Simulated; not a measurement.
# Bands, cutoff and cost in G0W0 for Ti2CO2/Ti2CO2 (MXene bilayer)

Wanted: a G0W0 gap for Ti2CO2/Ti2CO2 (MXene bilayer) that is converged in bands and cutoff, or an estimate of the limit.

Method: G0W0 on PBEsol, plane waves, PAW; PAW set soft_1.

## (1) Set-up

The cell holds 10 atoms: 2 C, 4 Ti and 4 O. Its edges and angles: a = 2.985 Å, b = 2.985 Å, c = 45.500 Å, α = 90.0°, β = 90.0°, γ = 120.0°. Regions: layer 1 (Ti2CO2), 5 atoms (1 C, 2 Ti and 2 O); layer 2 (Ti2CO2), 5 atoms (1 C, 2 Ti and 2 O). Vacuum lies along c.

The structure was relaxed with PBEsol-D3(BJ). The runs that relaxed it are not among those shown. The Coulomb interaction is cut off across the vacuum.

## (2) 131 empty bands, screening to 30 eV

G0W0 replaces the xc potential by the self-energy, built once from these orbitals. Only a window of levels is corrected, while the sums run over the empty bands that the input names. This step takes PAW set soft_1 files.

input.yaml reads:

```yaml
crystal:
  lattice:
    - [2.9853103339, 0.0, 0.0]
    - [-1.4926551669, 2.5853545873, 0.0]
    - [0.0, 0.0, 45.5]
  atoms:
    - { symbol: C, position: [0.0, 0.0, 0.425971892] }
    - { symbol: Ti, position: [0.3333333333, 0.6666666667, 0.4543806362] }
    - { symbol: Ti, position: [0.6666666667, 0.3333333333, 0.3975927658] }
    - { symbol: O, position: [0.6666666667, 0.3333333333, 0.4740695029] }
    - { symbol: O, position: [0.3333333333, 0.6666666667, 0.3776272809] }
    - { symbol: C, position: [0.6666666667, 0.3333333333, 0.5740211048] }
    - { symbol: Ti, position: [0.3333333333, 0.6666666667, 0.6024019226] }
    - { symbol: Ti, position: [0.0, 0.0, 0.5456576763] }
    - { symbol: O, position: [0.0, 0.0, 0.6223727191] }
    - { symbol: O, position: [0.3333333333, 0.6666666667, 0.5258329942] }
  periodic: [true, true, false]
kpoints:
  mp_grid: { grid: [6, 6, 1] }
hamiltonian:
  xc: pbesol
  pseudopotentials: { kind: paw, paw: { folder: soft_1 }, xc_functional: pbe }
scf:
  occupations: { method: fixed }
gw:
  n_empty_bands: 131
  ecut_chi: 30
  qp_bands: [v3, c3]
  qp_kpoints: band_edges
  screening: { model: contour_deformation }
```

The run is started by

```sh
$ dft run input.yaml --threads 4 --pin off --max-ram 17510MiB --backend cpu --events-out ev --progress --plain --runs-dir out
```

Numbers of over 12 decimals in the logs are rounded to 6 here.

Log:

```text
Engine: dft, aarch64-unknown-linux-gnu
Pseudopotentials: kind: paw
Pseudopotential: C, paw, valence charge 4, recommended cutoff 420 eV (normal), soft_1/C.paw
Pseudopotential: Ti, paw, valence charge 12, recommended cutoff 420 eV (normal), soft_1/Ti.paw
Pseudopotential: O, paw, valence charge 6, recommended cutoff 420 eV (normal), soft_1/O.paw
Functional definition: PBEsol
  exchange = pbesol_x
  correlation = pbesol_c
Crystal: 10 atoms, lattice volume = 351.173 Å³
Basis set: ecut = 420 eV, 6669 PW (Γ)
Bands: 50, of which v1, the nominal top of the filled ones, is band 40 counted from 1 (39 counted from 0)
Symmetry: 6 space group operations
Space group: P3m1 (ITA 156), of the structure as read, at distance tolerance 7.1e-5 Å
k-points: 7 of 36 (time reversal used)
Non-local potential: C, projectors of the file, l = 0: 2, l = 1: 2, l = 2: 1
Non-local potential: Ti, projectors of the file, l = 0: 3, l = 1: 2, l = 2: 3, l = 3: 1
Non-local potential: O, projectors of the file, l = 0: 2, l = 1: 2, l = 2: 1
PAW form: soft (Blöchl's): semilocal exchange-correlation on the pseudo side does not see the compensation charge
PAW frozen core: C, regenerated for the run's functional, and the local potential with it (the file was generated under x = pbe(κ = 0.804, μ = 0.219515), c = pbe(β = 0.066725))
PAW frozen core: Ti, regenerated for the run's functional, and the local potential with it (the file was generated under x = pbe(κ = 0.804, μ = 0.219515), c = pbe(β = 0.066725))
PAW frozen core: O, regenerated for the run's functional, and the local potential with it (the file was generated under x = pbe(κ = 0.804, μ = 0.219515), c = pbe(β = 0.066725))
PAW one-centre angular grid: C, 110 points (default); XC on 64 Gauss nodes
PAW one-centre angular grid: Ti, 590 points (default); XC on 64 Gauss nodes
PAW one-centre angular grid: O, 110 points (default); XC on 64 Gauss nodes
Initial density: superposition of atomic densities (neutral atoms: chi_scale 0, normalization atom)
Initial wavefunctions: pseudopotential atomic-orbital guess
Functional: x = pbesol(κ = 0.804, μ = 0.123457), c = pbesol(β = 0.046)
SCF iter   1: F=—  HF=-12656.593265 eV  |F-HF|=—  |Δ(HF+E_count)|=         —  Δρ=1.16e-1  dr2=5.61e1  ethr=3.10e-3  ⟨swp⟩=6.3  Hψ=1794  notcnv=0  defer=54
preconditioner: auto → Resta (q_TF=auto, 2.132 Å⁻¹)  ε∞=2.5  [insulator: Δε(μ)=2.691 eV  Ē_g=11.259 eV  n_scr=30 (ndim 8)  ℏωp=13.7 eV  f_vac=0.684  ε∞_Penn≈2.5  vacuum switching on, ρ_ref=9.2e-3 e/Å³]
SCF iter   2: F=—  HF=-12648.557897 eV  |F-HF|=—  |Δ(HF+E_count)|=    8.04e0  Δρ=1.04e-1  dr2=3.93e1  ethr=3.10e-3  ⟨swp⟩=5.7  Hψ=1211  notcnv=0  defer=54
SCF iter   3: F=—  HF=-12643.860878 eV  |F-HF|=—  |Δ(HF+E_count)|=    4.70e0  Δρ=2.84e-2  dr2=3.22e0  ethr=3.10e-3  ⟨swp⟩=4.3  Hψ=922  notcnv=0  defer=54
SCF iter   4: F=—  HF=-12643.244687 eV  |F-HF|=—  |Δ(HF+E_count)|=   6.16e-1  Δρ=1.08e-2  dr2=3.53e-1  ethr=3.10e-3  ⟨swp⟩=3.0  Hψ=641  notcnv=0  defer=52
SCF iter   5: F=—  HF=-12643.283800 eV  |F-HF|=—  |Δ(HF+E_count)|=   3.91e-2  Δρ=9.39e-3  dr2=8.01e-1  ethr=4.41e-4  ⟨swp⟩=4.1  Hψ=843  notcnv=0  defer=54  recentre
SCF iter   6: F=—  HF=-12643.229153 eV  |F-HF|=—  |Δ(HF+E_count)|=   5.46e-2  Δρ=5.81e-3  dr2=2.13e-1  ethr=4.41e-4  ⟨swp⟩=3.7  Hψ=544  notcnv=0  defer=53
SCF iter   7: F=—  HF=-12643.207240 eV  |F-HF|=—  |Δ(HF+E_count)|=   2.19e-2  Δρ=2.81e-3  dr2=2.57e-2  ethr=2.66e-4  ⟨swp⟩=2.7  Hψ=478  notcnv=0  defer=56
SCF iter   8: F=—  HF=-12643.214431 eV  |F-HF|=—  |Δ(HF+E_count)|=   7.19e-3  Δρ=2.91e-3  dr2=4.13e-2  ethr=3.21e-5  ⟨swp⟩=4.0  Hψ=737  notcnv=0  defer=56
SCF iter   9: F=—  HF=-12643.211893 eV  |F-HF|=—  |Δ(HF+E_count)|=   2.54e-3  Δρ=2.31e-3  dr2=2.07e-2  ethr=3.21e-5  ⟨swp⟩=2.9  Hψ=486  notcnv=0  defer=56
SCF iter  10: F=—  HF=-12643.209694 eV  |F-HF|=—  |Δ(HF+E_count)|=   2.20e-3  Δρ=1.58e-3  dr2=9.83e-3  ethr=2.59e-5  ⟨swp⟩=2.6  Hψ=464  notcnv=0  defer=56
SCF iter  11: F=—  HF=-12643.208167 eV  |F-HF|=—  |Δ(HF+E_count)|=   1.53e-3  Δρ=2.17e-4  dr2=2.42e-4  ethr=1.23e-5  ⟨swp⟩=4.1  Hψ=750  notcnv=0  defer=56
SCF iter  12: F=—  HF=-12643.208211 eV  |F-HF|=—  |Δ(HF+E_count)|=   4.34e-5  Δρ=8.61e-5  dr2=4.21e-5  ethr=3.02e-7  ⟨swp⟩=3.3  Hψ=710  notcnv=0  defer=56
SCF iter  13: F=—  HF=-12643.208211 eV  |F-HF|=—  |Δ(HF+E_count)|=   5.62e-8  Δρ=4.65e-5  dr2=7.23e-6  ethr=5.27e-8  ⟨swp⟩=2.9  Hψ=642  notcnv=0  defer=56
SCF iter  14: F=—  HF=-12643.208210 eV  |F-HF|=—  |Δ(HF+E_count)|=   4.50e-7  Δρ=2.42e-5  dr2=2.16e-6  ethr=9.04e-9  ⟨swp⟩=2.9  Hψ=608  notcnv=0  defer=56
SCF iter  15: F=—  HF=-12643.208210 eV  |F-HF|=—  |Δ(HF+E_count)|=   4.01e-8  Δρ=1.06e-5  dr2=1.09e-6  ethr=2.70e-9  ⟨swp⟩=3.0  Hψ=631  notcnv=0  defer=56
SCF iter  16: F=—  HF=-12643.208210 eV  |F-HF|=—  |Δ(HF+E_count)|=   6.45e-8  Δρ=7.09e-6  dr2=6.18e-7  ethr=1.36e-9  ⟨swp⟩=3.0  Hψ=508  notcnv=0  defer=56
SCF iter  17: F=—  HF=-12643.208210 eV  |F-HF|=—  |Δ(HF+E_count)|=   5.66e-9  Δρ=3.77e-6  dr2=1.37e-7  ethr=7.72e-10  ⟨swp⟩=2.6  Hψ=414  notcnv=0  defer=56
SCF iter  18: F=-12643.208210 eV  HF=-12643.208211 eV  |F-HF|=1.84e-8  |Δ(HF+E_count)|=   9.71e-9  Δρ=1.98e-6  dr2=2.65e-8  ethr=1.25e-10  ⟨swp⟩=17.1  Hψ=1584  notcnv=0
SCF 1 converged in 18 iterations: F = -12643.208210 eV  dr2 = 2.65e-8
  greatest PAW one-centre occupation: 0.998 electrons in one spin orbital (limit 2), on the Ti atom at site 7 (counted from 0), in its partial waves of l = 0
NSCF: frozen V_eff on 7 k-points
G₀W₀ screening: q 1/7
[... further progress lines ...]
SCF converged after 18 iterations
Free energy (F): -12643.208210 eV
Harris-Foulkes:  -12643.208211 eV  (|F-HF|=1.84e-8)
Internal energy: -12643.208210 eV  (E = F + TS)
E sigma→0 (E₀):  -12643.208210 eV
Fermi energy:    -5.710998 eV
--- Per-component energies (eV) ---
  E_band       = -2071.088024
  E_kinetic    = 1968.219564
  E_local      = -535227.634073  (includes V_loc(G=0)·N_el)
  E_nonlocal   = 496.896617
  E_hartree    = 266314.410537
  E_xc         = -842.957856
  E_vxc        = -1066.088534  (∫ρ·V_xc dr)
  E_paw        = -4881.653473  (= ΣΔE_a)
  E_vpaw       = -871.294752  (= ΣTr[D̂ρ^β])
  E_aug_tail   = 0.002877  (compensation charges beyond the density's cutoff)
  E_ewald      = 259528.766705
  E_core_change = 0.740891  (= ΣΔE_core)
  E_smearing   = -0.000000  (= −TS)
  E_closure    = -0.000000  (closes the sum)
  Σ components = -12643.208210   (vs F -12643.208210, Δ=0.00e0)
--- Band table (eV; the first three rows and the last of 7) ---
  k-point 0: bands = [... 36 lower, -5.9093, -5.9093, -5.7110, -5.7110, -5.2800, -5.2800, -5.0932, -5.0932, ... 6 higher]
  k-point 1: bands = [... 36 lower, -7.0035, -6.9523, -6.8102, -6.7423, -5.2421, -5.0509, -4.5467, -4.3594, ... 6 higher]
  k-point 2: bands = [... 36 lower, -7.7861, -7.5937, -7.5310, -7.3402, -5.5015, -5.3015, -4.1557, -4.1301, ... 6 higher]
  k-point 6: bands = [... 36 lower, -8.8716, -8.8647, -8.6736, -8.6462, -4.7257, -4.5466, -4.2927, -4.2714, ... 6 higher]
--- G₀W₀: contour deformation, 9 samples at zero and on the imaginary axis and 2 off it, 36 q-points, 131 empty bands' worth ---
  eigenvalues of the whole cell's RPA ε∞ on this k-mesh (on a slab, of 1 + 4πα/V) = 1.2345, 19.5511, 19.5511; static W/v taken at q = 0 is 0.187266
  gw.qp_kpoints: band_edges: 5 of 7 stored k-points solved, in 1 pass; an edge of the gap read off the rows below is read off those points alone
    valence top: of the k-points left out ik 4 came nearest to being solved in a further pass, in band 39 (counted from 1, as in the quasiparticle table): it holds the edge there only if its correction is more favourable than any solved in that band by at least 1.646 eV; those differ by 0.575 eV
    conduction bottom: of the k-points left out ik 4 came nearest to being solved in a further pass, in band 41 (counted from 1, as in the quasiparticle table): it holds the edge there only if its correction is more favourable than any solved in that band by at least 0.519 eV; those differ by 0.332 eV
  `?` marks the rows in doubt; gw_qp.tsv's column doubts and the gw_qp event give each row's grounds
    ik  band        ε_KS         Σx   Σc(E_QP)       V_xc       Z   E_QP_lin       E_QP  E_QP is
     0    38     -5.9093   -19.5717     1.9014   -18.4447  0.6705    -5.1748    -5.1348  root
     0    39     -5.7110   -19.5590     1.8969   -18.4407  0.6715    -4.9717    -4.9323  root
     0    40     -5.7110   -19.5590     1.8969   -18.4407  0.6715    -4.9717    -4.9323  root
     0    41     -5.2800   -13.8289    -5.5386   -21.2305  0.6448    -3.5228    -3.4171  root ?
     0    42     -5.2800   -13.8289    -5.5386   -21.2305  0.6448    -3.5228    -3.4171  root ?
     0    43     -5.0932   -13.8379    -5.5354   -21.2355  0.6465    -3.3292    -3.2310  root
     1    38     -6.9523   -20.9534     2.9313   -18.5172  0.6596    -6.4788    -6.4571  root
     1    39     -6.8102   -18.8149     1.4126   -18.3751  0.6608    -5.8947    -5.8373  root
     1    40     -6.7423   -21.0176     2.8985   -18.6314  0.6642    -6.2506    -6.2299  root
     1    41     -5.2421   -13.9732    -5.0658   -20.7121  0.6484    -3.7037    -3.5690  root ?
     1    42     -5.0509   -13.9838    -5.0625   -20.7216  0.6478    -3.5112    -3.3757  root ?
     1    43     -4.5467   -13.8501    -6.2102   -21.9078  0.6308    -2.7741    -2.6992  root
     2    38     -7.5937   -20.7303     2.9693   -18.3585  0.6513    -7.0267    -6.9962  root
     2    39     -7.5310   -19.1754     2.1801   -17.8048  0.6568    -6.7673    -6.7214  root
     2    40     -7.3402   -19.1675     2.1767   -17.8046  0.6578    -6.5717    -6.5264  root
     2    41     -5.5015   -14.2643    -4.4026   -20.1976  0.6532    -4.1555    -3.9708  root ?
     2    42     -5.3015   -14.2585    -4.4220   -20.2161  0.6538    -3.9470    -3.7658  root ?
     2    43     -4.1557   -13.8319    -6.7826   -22.5542  0.6222    -2.2648    -2.2160  root
     3    38     -7.6479   -20.8258     3.2962   -17.9961  0.6565    -7.2002    -7.1814  root
     3    39     -7.4675   -19.6135     2.5847   -17.6984  0.6593    -6.8320    -6.7979  root
     3    40     -7.2766   -19.6097     2.5842   -17.6983  0.6608    -6.6371    -6.6038  root
     3    41     -5.6628   -14.3109    -4.1464   -19.9892  0.6567    -4.3768    -4.1309  root ?
     3    42     -5.4595   -14.2963    -4.2186   -20.0076  0.6557    -4.1667    -3.9668  root ?
     3    43     -4.3078   -13.5097    -6.4863   -21.7833  0.6254    -2.5948    -2.5205  root
     6    38     -8.8647   -22.5824     4.0042   -18.9508  0.6302    -8.5049    -8.4921  root
     6    39     -8.6736   -22.5681     3.9890   -18.9766  0.6361    -8.2902    -8.2762  root
     6    40     -8.6462   -22.8270     4.0193   -19.1793  0.6352    -8.2868    -8.2746  root
     6    41     -4.7257   -13.8805    -6.0976   -21.7960  0.6360    -2.9840    -2.9077  root
     6    42     -4.5466   -13.8812    -6.0917   -21.7929  0.6362    -2.8016    -2.7266  root
     6    43     -4.2927   -13.2067    -6.7754   -21.8654  0.6284    -2.4647    -2.4094  root
```

The job ended after 91 s (4 threads of Arm Neoverse V1, shared host; peak memory 1.6 GiB).

In the SCF lines HF is the Harris–Foulkes energy and dr2 the Hartree energy of the density residual, in eV; the loop may stop once dr2 is under the threshold and the program's other checks hold. Hψ counts applications of the Hamiltonian.

This step gave:

| Item | Value |
| --- | --- |
| bands summed | 171 |
| plane waves in the screening matrix | 167 |
| q-points in the mesh | 36 |
| G0W0 gap on the mesh | 0.8014 eV |
| k of the valence top | 0, 0, 0 |
| k of the conduction bottom | 0, -0.5, 0 |
| starting gap on the mesh | 0.04821 eV |
| Z at the valence top | 0.6715 |
| Z at the conduction bottom | 0.6567 |
| least direct G0W0 gap on the computed points | 1.515 eV |

The gap on the mesh goes from 0.05 eV to 0.80 eV, a correction of +0.75 eV. The program marks an edge row as in doubt. Between the two edge states, bare exchange in place of the xc potential would open the gap by 6.80 eV, and correlation takes back 6.04 eV.

## (3) 325 empty bands, screening to 55 eV

Another rung: the empty bands reach about as high as the screening cutoff, so the two stay in balance.

Edit input.yaml of step 2 so:

```diff
@@ -24,5 +24,6 @@
   occupations: { method: fixed }
+  convergence: { dr2_threshold: 1.0e-10 }
 gw:
-  n_empty_bands: 131
-  ecut_chi: 30
+  n_empty_bands: 325
+  ecut_chi: 55.0
   qp_bands: [v3, c3]
```

Log:

```text
[...]
Crystal: 10 atoms, lattice volume = 351.173 Å³
Basis set: ecut = 420 eV, 6669 PW (Γ)
Bands: 50, of which v1, the nominal top of the filled ones, is band 40 counted from 1 (39 counted from 0)
[... 1 set-up line as in the run before ...]
[...]
k-points: 7 of 36 (time reversal used)
[...]
SCF iter   1: F=—  HF=-12656.593265 eV  |F-HF|=—  |Δ(HF+E_count)|=         —  Δρ=1.16e-1  dr2=5.61e1  ethr=3.10e-3  ⟨swp⟩=6.3  Hψ=1794  notcnv=0  defer=54
[...]
SCF iter  22: F=-12643.208211 eV  HF=-12643.208211 eV  |F-HF|=5.64e-11  |Δ(HF+E_count)|=  8.73e-11  Δρ=7.34e-8  dr2=2.36e-11  ethr=1.00e-12  ⟨swp⟩=17.0  Hψ=1927  notcnv=0
SCF 1 converged in 22 iterations: F = -12643.208211 eV  dr2 = 2.36e-11
[...]
NSCF: frozen V_eff on 7 k-points
G₀W₀ screening: q 1/7
[... further progress lines ...]
[...]
SCF converged after 22 iterations
Free energy (F): -12643.208211 eV
[...]
Internal energy: -12643.208211 eV  (E = F + TS)
E sigma→0 (E₀):  -12643.208211 eV
Fermi energy:    -5.710948 eV
[...]
--- Band table (eV; the first three rows and the last of 7) ---
  k-point 0: bands = [... 36 lower, -5.9093, -5.9093, -5.7109, -5.7109, -5.2800, -5.2800, -5.0932, -5.0932, ... 6 higher]
  k-point 1: bands = [... 36 lower, -7.0035, -6.9524, -6.8101, -6.7422, -5.2421, -5.0509, -4.5467, -4.3593, ... 6 higher]
  k-point 2: bands = [... 36 lower, -7.7861, -7.5937, -7.5311, -7.3402, -5.5016, -5.3014, -4.1557, -4.1301, ... 6 higher]
[...]
0    42     -5.2800   -13.8290    -5.9170   -21.2305  0.6366    -3.9934    -3.7955  root ?
     0    43     -5.0932   -13.8379    -5.9118   -21.2355  0.6375    -3.8037    -3.6073  root ?
     1    38     -6.9524   -20.9534     2.7785   -18.5173  0.6503    -6.6213    -6.6099  root
     1    39     -6.8101   -18.8149     1.0636   -18.3751  0.6524    -6.2139    -6.1863  root
     1    40     -6.7422   -21.0176     2.7445   -18.6314  0.6540    -6.3951    -6.3839  root
     1    41     -5.2421   -13.9732    -5.3584   -20.7121  0.6399    -4.0877    -3.8617  root ?
     1    42     -5.0509   -13.9838    -5.3557   -20.7216  0.6395    -3.8950    -3.6688  root ?
     1    43     -4.5467   -13.8501    -6.5738   -21.9078  0.6224    -3.2394    -3.0628  root ?
     2    38     -7.5937   -20.7303     2.7563   -18.3585  0.6419    -7.2241    -7.2092  root
     2    39     -7.5311   -19.1754     1.8582   -17.8048  0.6484    -7.0630    -7.0433  root
[...]
2    41     -5.5016   -14.2643    -4.6333   -20.1976  0.6446    -4.4660    -4.2016  root ?
     2    42     -5.3014   -14.2585    -4.6547   -20.2161  0.6455    -4.2596    -3.9984  root ?
[...]
3    40     -7.2766   -19.6097     2.3086   -17.6983  0.6530    -6.8921    -6.8794  root
[...]
3    43     -4.3079   -13.5097    -6.8218   -21.7833  0.6181    -3.0299    -2.8560  root ?
     6    38     -8.8647   -22.5824     3.9108   -18.9508  0.6195    -8.5937    -8.5854  root
     6    39     -8.6736   -22.5681     3.8892   -18.9766  0.6273    -8.3842    -8.3758  root
     6    40     -8.6461   -22.8270     3.9335   -19.1793  0.6254    -8.3681    -8.3603  root
     6    41     -4.7257   -13.8805    -6.4241   -21.7961  0.6274    -3.4070    -3.2342  root ?
     6    42     -4.5466   -13.8812    -6.4184   -21.7929  0.6277    -3.2254    -3.0532  root ?
     6    43     -4.2927   -13.2067    -7.1603   -21.8655  0.6190    -2.9626    -2.7942  root ?
```

The job ended after 5.2 min (4 threads; peak memory 3.5 GiB; 20 min of CPU time).

This step gave:

```
bands summed                                 : 365
plane waves in the screening matrix          : 313
q-points in the mesh                         : 36
G0W0 gap on the mesh                         : 0.8631 eV
k of the valence top                         : 0, 0, 0
k of the conduction bottom                   : 0, -0.5, 0
starting gap on the mesh                     : 0.04814 eV
Z at the valence top                         : 0.6612
Z at the conduction bottom                   : 0.6480
least direct G0W0 gap on the computed points : 1.398 eV
```

Against the run with 6×6×1 mesh, 131 empty bands, screening to 30 eV, PAW set soft_1 files, the gap moves by +0.06 eV.

## (4) The runs together

Times are wall times on 4 threads of Arm Neoverse V1, shared host, good to a factor of about two.

| mesh | files | frequency | bands summed | cutoff (eV) | start (eV) | G0W0 (eV) | time | host memory (GiB) |
| --- | --- | --- | --- | --- | --- | --- | --- | --- |
| 6×6×1 | PAW set soft_1 | contour deformation | 171 | 30 | 0.048 | 0.801 | 91 s | 1.6 |
| 6×6×1 | PAW set soft_1 | contour deformation | 365 | 55 | 0.048 | 0.863 | 5.2 min | 3.5 |

How the two edges are built up, in eV (the quasiparticle level is the starting level plus Σx plus Σc less Vxc):

| run | edge | start | Σx | Σc | Vxc | Z | QP |
| --- | --- | --- | --- | --- | --- | --- | --- |
| 171 bands | valence top | -5.71 | -19.56 | 1.90 | -18.44 | 0.67 | -4.93 |
| 171 bands | conduction bottom | -5.66 | -14.31 | -4.15 | -19.99 | 0.66 | -4.13 |
| 365 bands | valence top | -5.71 | -19.56 | 1.64 | -18.44 | 0.66 | -5.19 |
| 365 bands | conduction bottom | -5.66 | -14.31 | -4.35 | -19.99 | 0.65 | -4.33 |

## (5) Summary of results

```yaml
171_bands_30_ev: 0.801 eV
365_bands_55_ev: 0.863 eV
mesh_and_start: 6×6×1, PBEsol
```

**Reading.** From 171 to 365 bands the gap moves by +0.06 eV while the time grows 3.5-fold. Σc changes by −0.26 eV at the valence top and −0.20 eV at the conduction bottom, so the levels themselves move more than the gap between them. The mesh in the plane is coarse for a sheet; gap and any exciton binding can still move on denser ones. The program marks a band-edge row as in doubt, so the gap is less sure than its digits.

[Paths, hosts, dates, memory and timing lines, banners, echoed tables and standing remarks are left out of the program output.]

[Logs are printed without paths, hosts, clocks, repeated set-up lines and the standing remarks that a program may print on its own settings, such as how far it seeks lower states.]

[Runs of the session that timed out or met a known fault of the program may be left out.]

[Cells called generated may have been cut or substituted from an entry of the Crystallography Open Database or the Materials Project.]

[Hosts, paths, dates, database ids (printed as entryN), source tags and the programs' standing remarks are cut or masked in the printed files.]
